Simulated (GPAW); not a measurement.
# 2H-TaS2 monolayer in an electric field, part 2 of 2

Aim: the dipole that a field along the normal induces in 2H-TaS2 monolayer.

GPAW 26.7.0; GPAW, PAW setups; layer in a repeated cell with vacuum, relaxation of atoms and in-plane cell (the session's first sound run).

So far. Step 4 (In a field): The dipole is now -0.0545 e Å, against -1.1e-5 in the run without a field. Step 5 (Field on): The dipole is now -0.0272 e Å, against -1.1e-5 in the run without a field.

**8. In a field**

Level of this step: GPAW, PAW setups; slab in vacuum (GPAW).

File run.py:

```python
import json
import numpy as np
from ase import Atoms
from gpaw import GPAW, PW
from gpaw.external import ConstantElectricField

slab = Atoms(
    ['S', 'Ta', 'S'],
    positions=[
        [0.00000, 1.92981, 7.00000],
        [-0.00000, 0.00000, 8.56420],
        [0.00000, 1.92981, 10.12840]],
    cell=[[3.34252, 0.0, 0.0], [-1.67126, 2.89471, 0.0], [0.0, 0.0, 17.1284]],
    pbc=[True, True, False])

slab.calc = GPAW(mode=PW(400), xc='PBE', kpts={'size': (9, 9, 1), 'gamma': True},
                 occupations={'name': 'fermi-dirac', 'width': 0.05}, nbands='160%',
                 convergence={'density': 1e-05}, maxiter=200,
                 poissonsolver={'dipolelayer': 'xy'},
                 external=ConstantElectricField(0.1, [0, 0, 1]),
                 symmetry={'tolerance': 1e-3}, txt='slab.txt')
result = {}
energy = slab.get_potential_energy()
fermi = slab.calc.get_fermi_level()
v = slab.calc.get_electrostatic_potential().mean((0, 1)) - fermi
n = slab.calc.get_pseudo_density().mean((0, 1))
L = slab.cell[2, 2]
z = np.arange(len(v)) * L / len(v)
low, high = slab.positions[:, 2].min(), slab.positions[:, 2].max()
below, above = np.interp([low - 4.8, high + 4.8], z, v)
slopes = [np.interp(x, z, np.gradient(v, z)) for x in (low - 4.8, high + 4.8)]
eps = np.array([[slab.calc.get_eigenvalues(k, s) for k in range(len(slab.calc.get_ibz_k_points()))]
                for s in range(slab.calc.get_number_of_spins())]) - fermi
top, bottom = eps[eps < 0].max(), eps[eps > 0].min()
dipole = slab.get_dipole_moment()[2]
print(f'energy {energy:.4f} eV, Fermi level {fermi:.4f} eV, dipole {dipole:.5f} e A')
print(f'potential 4.8 A off the faces, from the Fermi level: lower {below:.4f} eV, upper {above:.4f} eV')
print(f'slope of the potential there: lower {slopes[0]:.5f}, upper {slopes[1]:.5f} eV/A')
print(f'nearest levels on the mesh: {top:.4f} and {bottom:.4f} eV')
print('magnetic moment', round(slab.get_magnetic_moment(), 3))
result.update(energy=energy, fermi=fermi, dipole=dipole, below=below, above=above, slopes=slopes, edges=[top, bottom],
              z=z.tolist(), v=v.tolist(), n=n.tolist(), positions=slab.positions.tolist(),
              forces=slab.get_forces(apply_constraint=False).tolist(), moments=slab.get_magnetic_moments().tolist())
json.dump(result, open('result.json', 'w'))
```

Launch:

```console
$ OMP_NUM_THREADS=1 OPENBLAS_NUM_THREADS=1 python run.py
```

What it wrote:

```text
energy -21.2105 eV, Fermi level -1.4010 eV, dipole 0.02724 e A
potential 4.8 A off the faces, from the Fermi level: lower 6.2035 eV, upper 5.6940 eV
slope of the potential there: lower -0.00006, upper 0.00005 eV/A
nearest levels on the mesh: -0.0496 and 0.0146 eV
magnetic moment 0.0
```

Wall time 32 s (1 thread of Intel Xeon Platinum 8375C at 2.90GHz (Ice Lake), shared host); peak memory 0.22 GiB.

The dipole is now 0.0272 e Å, against -1.1e-5 in the run without a field.

**9. In a field**

run.py, as its differences from that of step 8:

```diff
@@ -19,3 +19,3 @@
                  poissonsolver={'dipolelayer': 'xy'},
-                 external=ConstantElectricField(0.1, [0, 0, 1]),
+                 external=ConstantElectricField(0.2, [0, 0, 1]),
                  symmetry={'tolerance': 1e-3}, txt='slab.txt')
```

What it wrote:

```text
energy -21.2146 eV, Fermi level -1.4019 eV, dipole 0.05449 e A
potential 4.8 A off the faces, from the Fermi level: lower 6.4597 eV, upper 5.4406 eV
slope of the potential there: lower -0.00008, upper 0.00004 eV/A
nearest levels on the mesh: -0.0496 and 0.0146 eV
magnetic moment 0.0
```

Elapsed: 33 s, on 1 thread; peak memory 0.23 GiB.

The dipole is now 0.0545 e Å, against -1.1e-5 in the run without a field.

**10. Field on**

run.py, as its differences from that of step 9:

```diff
@@ -19,3 +19,3 @@
                  poissonsolver={'dipolelayer': 'xy'},
-                 external=ConstantElectricField(0.2, [0, 0, 1]),
+                 external=ConstantElectricField(0.3, [0, 0, 1]),
                  symmetry={'tolerance': 1e-3}, txt='slab.txt')
```

What it wrote:

```text
energy -21.2214 eV, Fermi level -1.4034 eV, dipole 0.08175 e A
potential 4.8 A off the faces, from the Fermi level: lower 6.7170 eV, upper 5.1881 eV
slope of the potential there: lower -0.00009, upper 0.00003 eV/A
nearest levels on the mesh: -0.0497 and 0.0147 eV
magnetic moment 0.0
```

Run time: 33 s. Hardware: 1 thread; peak memory 0.23 GiB.

The dipole is now 0.0818 e Å, against -1.1e-5 in the run without a field.

**11. The series**

The members are put on one axis.

This step: induced dipole against applied field (GPAW 26.7.0).

The dipole along the normal by field:

```tsv
field (V/Å)	dipole along the normal (e·Å)
-0.200	-0.0545
-0.100	-0.0272
-0.050	-0.0136
0.000	-1.1e-5
0.050	0.0136
0.100	0.0272
0.200	0.0545
0.300	0.0818
```

**12. A changed run**

One more run, with changed settings.

This step: GPAW, PAW setups; slab in vacuum (GPAW 26.7.0).

run.py, as its differences from that of step 10:

```diff
@@ -4,3 +4,2 @@
 from gpaw import GPAW, PW
-from gpaw.external import ConstantElectricField
 
@@ -15,7 +14,6 @@
 
-slab.calc = GPAW(mode=PW(400), xc='PBE', kpts={'size': (9, 9, 1), 'gamma': True},
+slab.calc = GPAW(mode=PW(400), xc='pbe96', kpts={'size': (9, 9, 1), 'gamma': True},
                  occupations={'name': 'fermi-dirac', 'width': 0.05}, nbands='160%',
-                 convergence={'density': 1e-05}, maxiter=200,
+                 convergence={'density': 1e-05}, maxiter=50,
                  poissonsolver={'dipolelayer': 'xy'},
-                 external=ConstantElectricField(0.3, [0, 0, 1]),
                  symmetry={'tolerance': 1e-3}, txt='slab.txt')
```

What it wrote:

```text
NameError: Unknown functional: pbe96.
```

Elapsed: 0.62 s, on 1 thread; peak memory 0.1 GiB.

The input was rejected at the start.

The program's message: “NameError: Unknown functional: pbe96.”

The change that led to it: xc = "pbe96".

**13. Summary of results**

| Property | Result |
| --- | --- |
| work function, both faces | 5.95 eV |
| dipole along the normal | -1.1e-5 e Å, near the numerical noise |
| induced dipole per field | 0.272 e Å per V/Å |
| out-of-plane polarisability per area, α/(ε0 A) | 5.10 Å |

**Reading.** The field induces 0.272 e Å per V/Å, a polarisable thickness α/(ε0 A) of 5.10 Å beside 3.13 Å between the outermost nuclei. A perfect conductor would give the distance between its two image planes; a dielectric of thickness t gives t(1 - 1/ε). The induced dipole is linear in the field over this range. The cell holds an odd number of electrons, so without spin polarisation it must come out metallic and without a moment, whatever its true state. The layer's cell and atoms come from the relaxation; spin-orbit coupling and temperature are left out.

[Logs are printed without paths, hosts, clocks, repeated set-up lines and the standing remarks that a program may print on its own settings, such as how far it seeks lower states.]

[Hosts, paths, dates, database ids (printed as entryN), source tags and the programs' standing remarks are cut or masked in the printed files.]
